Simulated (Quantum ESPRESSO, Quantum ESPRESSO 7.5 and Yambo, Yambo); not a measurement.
## Excitons of WS2 (multilayer of trigonal-prismatic sheets) on ever denser meshes

How far does the k mesh set the exciton binding of WS2 (multilayer of trigonal-prismatic sheets)?

Method: PBE and many-body steps on it, plane waves, in Quantum ESPRESSO 7.5 and Yambo 5.3.0.

### Step 1. The structure

The cell holds 6 atoms: 2 W and 4 S. Cell: a = 3.159 Å, b = 3.159 Å, c = 27.000 Å, α = 90.0°, β = 90.0°, γ = 120.0°. Vacuum lies along c.

The structure was relaxed with PBE-D3(BJ). The runs that relaxed it are not among those shown. Spin-orbit coupling is left out unless a step names it.

### Step 2. Empty states on the mesh, 9×9×1 mesh, 135 bands

This step: Quantum ESPRESSO 7.5; DFT, PBE, plane waves, norm-conserving pseudopotentials.

The sums over transitions need many empty states on a uniform mesh; this step solves for them.

pw.in

```
&control
  calculation = 'nscf'
  prefix = 'x'
  outdir = 'o'
  pseudo_dir = 'pseudo'
/
&system
  ibrav = 0
  nat = 6
  ntyp = 2
  ecutwfc = 62.0
  nbnd = 135
  force_symmorphic = .true.
/
&electrons
  conv_thr = 1e-9
  electron_maxstep = 80
  diago_full_acc = .true.
  diago_thr_init = 5e-6
/
ATOMIC_SPECIES
  W 183.84 W.upf
  S 32.06 S.upf
CELL_PARAMETERS angstrom
  3.1588110141 -0.0000000000 0.0000000000
  -1.5794055070 2.7356105839 0.0000000000
  0.0000000000 0.0000000000 27.0000000000
ATOMIC_POSITIONS crystal
  W 0.3333333333 0.6666666667 0.3863408699
  S 0.6666666667 0.3333333333 0.4446478369
  S 0.6666666667 0.3333333333 0.3279764369
  W 0.6666666667 0.3333333333 0.6136591301
  S 0.3333333333 0.6666666667 0.6720235631
  S 0.3333333333 0.6666666667 0.5553521631
K_POINTS automatic
  9 9 1 0 0 0
```

Launch:

```console
$ OMP_NUM_THREADS=1 mpirun -n 8 pw.x -nk 4 -in pw.in > pw.out
```

The log of the run:

```text
Program PWSCF v.7.5 starts

     This program is part of the open-source Quantum ESPRESSO suite
     for quantum simulation of materials; please cite
         "P. Giannozzi et al., J. Phys.:Condens. Matter 21 395502 (2009);
         "P. Giannozzi et al., J. Phys.:Condens. Matter 29 465901 (2017);
         "P. Giannozzi et al., J. Chem. Phys. 152 154105 (2020);
     in publications or presentations arising from this work. More details at

     Atomic positions and unit cell read from directory:
     o/x.save/

     Message from routine setup:
[...]
21.4466  21.8656  22.1385  22.3715  22.7293  23.0651  23.2623  23.5720
     [... 5 further rows ...]
    32.3431  32.7738  32.7948  32.8480  33.0185  33.2379  33.2523  33.3044
    33.4343  33.5787  33.7534  33.8942  33.9602  34.2312  34.3196

          k = 0.0000 0.3849 0.0000 ( 12989 PWs)   bands (ev):

     [... further k-points ...]

     highest occupied, lowest unoccupied level (ev):     2.3605    3.8521

     XML data file, pseudopotentials, collected wavefunctions

=------------------------------------------------------------------------------=
   JOB DONE.
=------------------------------------------------------------------------------=
```

It took 41 s on 8 MPI ranks of Arm Neoverse V1, shared host; peak memory 1.1 GiB.

Numbers from this step:

* gap: 1.492 eV
* k of the valence top: 0, 0, 0
* k of the conduction bottom: 0.1111, 0.2222, 0
* least direct gap: 1.874 eV
* k points computed: 12
* lowest point of the top converged band, above the valence top: 30.84 eV

On this mesh the gap is 1.492 eV.

The density comes from a self-consistent run that is not shown.

### Step 3. Conversion and set-up

This step: Yambo 5.3.0; conversion and set-up on PBE, plane waves, norm-conserving pseudopotentials.

The states are converted to the many-body program's format and the q mesh is built.

Launch:

```console
$ (cd o/x.save; p2y > p2y.log; mv SAVE ../..); yambo > setup.log
```

The log of the run:

```text
 Yambo, version 5.3.0

 [02] CORE Variables Setup
 =========================

  [02.01] Unit cells
  ==================

  Cell kind             :  HCP
  Atoms in the cell     :  W  S
  number of W  atoms    :  2
  number of S  atoms    :   4

  List of atomic masses
  Mass of W     :  183.8400
  Mass of S     :  32.06000

  List of atomic coordinates    : [cc]
  W1       : -0.23547E-09   3.4464       19.712      order 1
  W2       :   2.98464   1.72318  31.31049  order 4
  S1       :   2.98464   1.72318  22.68709  order 2
  S2       :   2.98464   1.72318  16.73421  order 3
[...]
K/Q-points units:
 rlu = crystal or reduced units; cc = cartesian coordinates; iku = interal k-units

 Q [ 1]         [rlu]:  0.000000  0.000000  0.000000
 Q [ 2]         [rlu]: -0.30989E-18  0.11111       0.0000
 Q [ 3]         [rlu]: -0.61978E-18  0.22222       0.0000
[...]
Q [ 8]         [rlu]:  0.111111  0.333333  0.000000
 Q [ 9]         [rlu]:  0.111111  0.444444  0.000000
 Q [10]         [rlu]:  0.222222  0.222222  0.000000
 Q [11]         [rlu]:  0.222222  0.333333  0.000000
 Q [12]         [rlu]:  0.333333  0.333333  0.000000

  [03.01] X indexes
  =================

   [03.01.01] Sigma indexes
   ========================

 [06] Game Over & Game summary
```

### Step 4. Screening and self-energy, 9×9×1 mesh, 135 bands, screening to 108.8 eV

G0W0 replaces the xc potential by the self-energy, built once from these orbitals. Only a window of levels is corrected, while the sums run over the empty bands that the input names.

This step: G0W0 on PBE, plane waves, norm-conserving pseudopotentials.

gw1.in

```
HF_and_locXC
gw0
dyson
ppa
em1d
rim_cut
rim_w
RandQpts= 3000000
RandGvec= 100 RL
CUTGeo= "slab z"
RandGvecW= 9 RL
EXXRLvcs= 62 Ry
VXCRLvcs= 248 Ry
Chimod= "HARTREE"
% BndsRnXp
 1 | 135 |
%
NGsBlkXp= 8 Ry
% LongDrXp
 1 | 1 | 0 |
%
% GbndRnge
 1 | 135 |
%
DysSolver= "n"
ExtendOut
PPAPntXp= 27.21138 eV
% QPkrange
 1 | 1 | 25 | 28 |
 7 | 7 | 25 | 28 |
 12 | 12 | 25 | 28 |
%
```

Launch:

```console
$ OMP_NUM_THREADS=2 mpirun -n 4 yambo -F gw1.in -J gw1 -C gw1 > gw1.log
```

The log of the run:

```text
 Yambo, version 5.3.0

 [02] CORE Variables Setup
 =========================

  [... cell, symmetries and grids as in the set-up ...]

  [02.05] Energies & Occupations
  ==============================

  [X] === General ===
  [X] Electronic Temperature                        :  0.000000  0.000000 [eV K]
  [X] Bosonic    Temperature                        :  0.000000  0.000000 [eV K]
  [X] Finite Temperature mode                       : no
  [X] El. density                                   :  0.22288E+24 [cm-3]
[...]
QP @ state[ 2 ] b range                          :  25  28
  QP @ state[ 3 ] K range                          :  12  12
  QP @ state[ 3 ] b range                          :  25  28
  GF energies kind                                 : Perdew, Burke & Ernzerhof(X)+Perdew, Burke & Ernzerhof(C)
  GF WF`s kind                                     : Perdew, Burke & Ernzerhof(X)+Perdew, Burke & Ernzerhof(C)
  Xs energies kind                                 : Perdew, Burke & Ernzerhof(X)+Perdew, Burke & Ernzerhof(C)
  Xs WF`s kind                                     : Perdew, Burke & Ernzerhof(X)+Perdew, Burke & Ernzerhof(C)

 [14] Game Over & Game summary
```

Hardware: 4 MPI ranks.

This step gave:

```
G0W0 gap on the points computed              : 2.136 eV
starting gap on the mesh                     : 1.492 eV
k of the valence top                         : 0, 0, 0
k of the conduction bottom                   : 0.1111, 0.2222, 0
least direct G0W0 gap on the computed points : 2.705 eV
```

The gap on the mesh goes from 1.49 eV to 2.14 eV, a correction of +0.64 eV.

The gap opens by 0.644 eV; the next steps shift the empty bands rigidly by 0.831 eV, the correction at the start's least direct gap.

### Step 5. Excitons

Light makes an electron and a hole together. The Bethe-Salpeter equation adds their screened attraction and their exchange, in a window of bands around the gap.

This step: Bethe-Salpeter equation on PBE with a scissors shift, plane waves, norm-conserving pseudopotentials.

bse2.in

```
optics
bss
bse
em1s
dipoles
rim_cut
rim_w
RandQpts= 3000000
RandGvec= 100 RL
CUTGeo= "slab z"
RandGvecW= 9 RL
Chimod= "HARTREE"
BSKmod= "SEX"
BSEmod= "resonant"
BSSmod= "d"
BSENGexx= 30 Ry
BSENGBlk= 6 Ry
% BSEQptR
 1 | 1 |
%
% BSEBands
 19 | 34 |
%
% BEnRange
 0 | 8 | eV
%
% BDmRange
 0.1 | 0.1 | eV
%
BEnSteps= 161
% BLongDir
 1 | 0 | 0 |
%
% BndsRnXs
 1 | 76 |
%
NGsBlkXs= 6 Ry
% LongDrXs
 1 | 1 | 0 |
%
% KfnQP_E
 0.831 | 1.0 | 1.0 |
%
WRbsWF
```

Launch:

```console
$ OMP_NUM_THREADS=2 mpirun -n 4 yambo -F bse2.in -J bse2 -C bse2 > bse2.log
```

The log of the run:

```text
 Yambo, version 5.3.0

 [02] CORE Variables Setup
 =========================

  [... cell, symmetries and grids as in the set-up ...]

  [02.05] Energies & Occupations
  ==============================

  [X] === General ===
  [X] Electronic Temperature                        :  0.000000  0.000000 [eV K]
  [X] Bosonic    Temperature                        :  0.000000  0.000000 [eV K]
  [X] Finite Temperature mode                       : no
  [X] El. density                                   :  0.22288E+24 [cm-3]
  [X] Fermi Level                                   :  2.360527 [eV]

  [X] === Gaps and Widths ===
  [X] Conduction Band Min                           :  1.491594 [eV]
  [X] Valence Band Max                              :  0.000000 [eV]
  [X] Filled Bands                                  :  26
  [X] Empty Bands                                   :   27  135
  [X] Direct Gap                                    :  1.874238 [eV]
  [X] Direct Gap localized at k                     :  12
  [X] Indirect Gap                                  :  1.491594 [eV]
  [X] Indirect Gap between kpts                     :   1   7
  [X] Last valence band width                       :  1.549294 [eV]
  [X] 1st conduction band width                     :  1.036609 [eV]

 [03] Transferred momenta grid and indexing
 ==========================================

 [BZ sampling] Q-grid is User defined and/or read from the database

 IBZ Q-points                                      :  12
 BZ  Q-points                                      :   81

 K/Q-points units:
 rlu = crystal or reduced units; cc = cartesian coordinates; iku = interal k-units

 Q [ 1]         [rlu]:  0.000000  0.000000  0.000000
 Q [ 2]         [rlu]: -0.30989E-18  0.11111       0.0000
 Q [ 3]         [rlu]: -0.61978E-18  0.22222       0.0000
 Q [ 4]         [rlu]: -0.92967E-18  0.33333       0.0000
 Q [ 5]         [rlu]: -0.12396E-17  0.44444       0.0000
 Q [ 6]         [rlu]:  0.111111  0.111111  0.000000
 Q [ 7]         [rlu]:  0.111111  0.222222  0.000000
 Q [ 8]         [rlu]:  0.111111  0.333333  0.000000
 Q [ 9]         [rlu]:  0.111111  0.444444  0.000000
 Q [10]         [rlu]:  0.222222  0.222222  0.000000
 Q [11]         [rlu]:  0.222222  0.333333  0.000000
 Q [12]         [rlu]:  0.333333  0.333333  0.000000

  [03.01] X + BSE indexes
  =======================

   [03.01.01] Sigma indexes
   ========================

 [04] Coloumb potential Random Integration (RIM)
 ===============================================

 Performing RIM of v_slab

  [04.01] RIM initialization
  ==========================

  * Diagonal components only detected *

  8 x (sBL volume)        :  0.015560 [a.u.]
  sBZ random points       :  3000000
  Points outside the sBZ  :  24000829
  RL volume               :  0.157544 [a.u.]
  Integrated volume       :  0.157538 [a.u.]

  [04.02] RIM integrals
  =====================

  Gamma point sphere radius             :  0.031710 [a.u.]
  Points outside the sphere             :  2398884
  [Int_sBZ(q=0) 1/q^2]*(Vol_sBZ)^(-1/3) =:  7.637370
                                 should be <:  7.795600

  Summary of Coulomb integrals for non-metallic bands |Q|[au] RIM/Bare

  Q [1] 0.100000E-4 0.979703 * Q [2] 0.135047 1.092704
  Q [6] 0.233908 1.044800 * Q [3] 0.270094 1.034615
  Q [7] 0.357300 1.020239 * Q [4] 0.405140 1.015706
  Q [10] 0.467816 1.011773 * Q [8] 0.486918 1.010842
  Q [5] 0.540187 1.008769 * Q [11] 0.588655 1.007390
  Q [9] 0.618862 1.006667 * Q [12] 0.701724 1.005184
  Non-periodic chartesian directions : none
  Optical renormalization            :  51.02261 [au]
  Polarizability dimension           : length

 [05] Coloumb potential CutOffslab
 =================================

 Cut directionsZ
 Slab Cutoff:Z
 Symmetry test passed : yes

 [WARNING] [Xs] User bands 1-76 break level degeneracy

 [06] External/Internal QP corrections
 =====================================

 [QP_apply] Action to be applied: USER defined scissor

  [06.01]  QP corrections report
  ==============================

[...]
[WR./bse2//ndb.em1s]------------------------------------------------------------
  Brillouin Zone Q/K grids (IBZ/BZ)                :   12   81   12   81
  RL vectors                                       :  16585 [WF]
  Coulomb cutoff potential                         : slab z
  Electronic Temperature                           :  0.000000 [K]
  Bosonic    Temperature                           :  0.000000 [K]
  Static diel. fun.  energies                      : Perdew, Burke & Ernzerhof(X)+Perdew, Burke & Ernzerhof(C)
  wavefunctions                                    : Perdew, Burke & Ernzerhof(X)+Perdew, Burke & Ernzerhof(C)
  Global Gauge                                     : length
  X matrix size                                    :   417
  X band range                                     :    1   76
  X e/h energy range                               : -1.000000 -1.000000 [eV]
  X Time ordering                                  : T
  X Hxc Kernel                                     : HARTREE
  X Drude frequency                                :  0.000000  0.000000
  X poles                                          :  100.0000 [o/o]
  RL vectors in the sum                            :  16585
  [r,Vnl] included                                 : yes
  Field direction                                  :  0.707107E-5  0.707107E-5   0.00000
  BZ energy Double Grid                            : no
  BZ energy DbGd points                            : 0
  BZ Q point size factor                           : -1.000000
  X Optical Averaged directions                    : none

 [09] Bethe Salpeter Equation driver
 ===================================

 [WARNING] Coulomb cutoff at q=0. Default/Suggested Lkind= bar

  [09.01] Bethe Salpeter Equation @q1
  ===================================

   [09.01.01] Transition pre-analysis @q1
   ======================================

   [09.01.02] Transition Groups build-up @q1
   =========================================

   [BSK] Transition groups (total):  24
   [BSK] Size (resonant):   5184
   [BSK]         (total):   5184
   [BSK] N. of matrices :  1

   [09.01.03] Loading Dipoles @q1
   ==============================

   [09.01.04] Independent Particles properties @q1
   ===============================================

   Optical renormalization       :  51.02261 [a.u.]
   Polarizability dimension      : length

   ==========================================================

   [BSE] Exchange components :   4373
   [BSE] Correlation components :   417  2335

    [09.01.05.01] RIM-W interpolation
    =================================

    [WARNING] RIM-W works only for 2D semiconductors with slab cutoff
    Found compatible q grid: 2D
    q_min[ 1 ]:  0.11111      0.89025E-12   0.0000     [rlu]
     0.111111  0.055556  0.000000 [iku]
    q_min[ 2 ]:  0.46900E-11  0.11111       0.0000     [rlu]
     0.46900E-11  0.11111       0.0000     [iku]
    G-vectors :   9
    G-vectors loaded:   69
    Number of interpolated frequencies:  1

    Evaluating coefficients q = 0

    [09.01.05.02] RIM-W integrals
    =============================

    8 x (sBL volume)        :  0.015560 [a.u.]
    sBZ random points       :  3000000
    Points outside the sBZ  :  24000829
    RL volume               :  0.157544 [a.u.]
    Integrated volume       :  0.157538 [a.u.]

    [09.01.05.03] RIM integrals
    ===========================

    Comparison between head Wc = W - v averages: < Wc > [au] RIM-W/RIM

     < -Wc [Q = 1] > 0.292341E-1 0.697184E-4 * < -Wc [Q = 2] > 0.003625 0.003499
     < -Wc [Q = 3] > 0.672226E-3 0.662200E-3 * < -Wc [Q = 4] > 0.248906E-3 0.247266E-3
     < -Wc [Q = 5] > 0.119875E-3 0.119390E-3 * < -Wc [Q = 6] > 0.955665E-3 0.937034E-3
     < -Wc [Q = 7] > 0.339424E-3 0.336774E-3 * < -Wc [Q = 8] > 0.156971E-3 0.156329E-3
     < -Wc [Q = 9] > 0.835814E-4 0.833359E-4 * < -Wc [Q = 10] > 0.174027E-3 0.173317E-3
     < -Wc [Q = 11] > 0.959969E-4 0.957483E-4 * < -Wc [Q = 12] > 0.592544E-4 0.591341E-4

    Comparison between head Wc = W - v averages: < Wc > [au] RIM-W/RIM

     < -Wc [G = 1,G`=0] > 0.292341E-1 0.697184E-4 * < -Wc [G = 2,G`=0] >-0.002019 0.000000
     < -Wc [G = 3,G`=0] >-0.002019 0.000000 * < -Wc [G = 4,G`=0] >-0.118208E-3  0.00000
     < -Wc [G = 5,G`=0] >-0.118211E-3  0.00000 * < -Wc [G = 6,G`=0] > 0.190930E-3  0.00000
     < -Wc [G = 7,G`=0] > 0.190935E-3  0.00000 * < -Wc [G = 8,G`=0] > 0.227171E-5  0.00000
     < -Wc [G = 9,G`=0] > 0.227140E-5  0.00000

    [09.01.05.04] Screened interaction header I/O
    =============================================

    [09.01.05.05] Main kernel loop
    ==============================

    [09.01.05.06] Wave-Function Phases
    ==================================

    [BSE] WF phases found       :  84.02778 [o/o]

   [09.01.06] BSE solver(s) @q1
   ============================

   [09.01.07] Diago Solver @q1
   ===========================

 [12] Game Over & Game summary
```

Hardware: 4 MPI ranks.

Numbers from this step:

- transitions in the window: 5184
- direct gap of the transition levels: 2.705 eV
- lowest state: 2.275 eV
- first strong exciton (over a fiftieth of the strongest listed): 2.275 eV
- binding of the lowest state below the direct gap: 0.4300 eV

The lowest state lies at 2.275 eV, 0.430 eV under the direct gap.

Lines within 3 meV are set at the lowest of them, and the highest group, which the list may cut short, is left out. Lines of the exciton spectrum (strongest = 100):

```
position (eV)  lines merged  strength, relative
        2.275             4                 100
        2.397             4                  37
        2.844             2                 0.0
        2.883             2                  58
        2.902             3                 1.1
        2.907             1                 0.2
        2.914             1                 0.3
        2.918             4                  51
        2.929             2                 2.6
```

The Im polarisability of the sheet has structure finer than the step of the table below, so its rows give means over 0.25 eV, whole bins alone (the curve runs from 0 to 8 eV). Peaks (eV: height): BSE 2.300: 18.8, 3.150: 64.2, 4.200: 36.8, 4.750: 33.3; no electron-hole interaction 2.750: 15.6, 3.650: 55.4, 4.050: 39.0, 4.700: 30.5, 5.300: 32.1.

Sheet polarisability (bohr); field along x; broadening 0.1 eV; transition window only. Limits: finite bands, cutoff and mesh; no spin-orbit coupling; exciton not shown settled in the k mesh. Im polarisability of the sheet against photon energy; means over each step:

```
photon energy (eV)    BSE  no electron-hole interaction
              0.25  0.317                         0.218
              0.50  0.376                         0.250
              0.75  0.455                         0.291
              1.00  0.567                         0.344
              1.25  0.736                         0.416
              1.50   1.02                         0.518
              1.75   1.62                         0.675
              2.00   3.76                         0.948
              2.25   14.3                          1.57
              2.50   10.2                          4.43
              2.75   16.0                          13.5
              3.00   47.1                          7.11
              3.25   49.2                          11.8
              3.50   36.6                          37.9
              3.75   31.5                          42.0
              4.00   25.7                          35.2
              4.25   34.1                          31.5
              4.50   27.3                          20.5
              4.75   29.7                          28.9
              5.00   22.5                          24.8
              5.25   23.2                          28.5
              5.50   16.5                          24.8
              5.75   17.6                          26.3
              6.00   14.0                          20.9
              6.25   11.8                          21.8
              6.50   9.72                          18.0
              6.75   8.66                          15.9
              7.00   7.95                          12.6
              7.25   8.35                          11.0
              7.50   7.16                          9.82
              7.75   3.90                          10.8
```

[end of part 1 of 4]

[Paths, hosts, dates, memory and timing lines, banners, echoed tables and standing remarks are left out of the program output.]

[Logs are printed without paths, hosts, clocks, repeated set-up lines and the standing remarks that a program may print on its own settings, such as how far it seeks lower states.]

[Runs of the session that timed out or met a known fault of the program may be left out.]

[Hosts, paths, dates, database ids (printed as entryN), source tags and the programs' standing remarks are cut or masked in the printed files.]
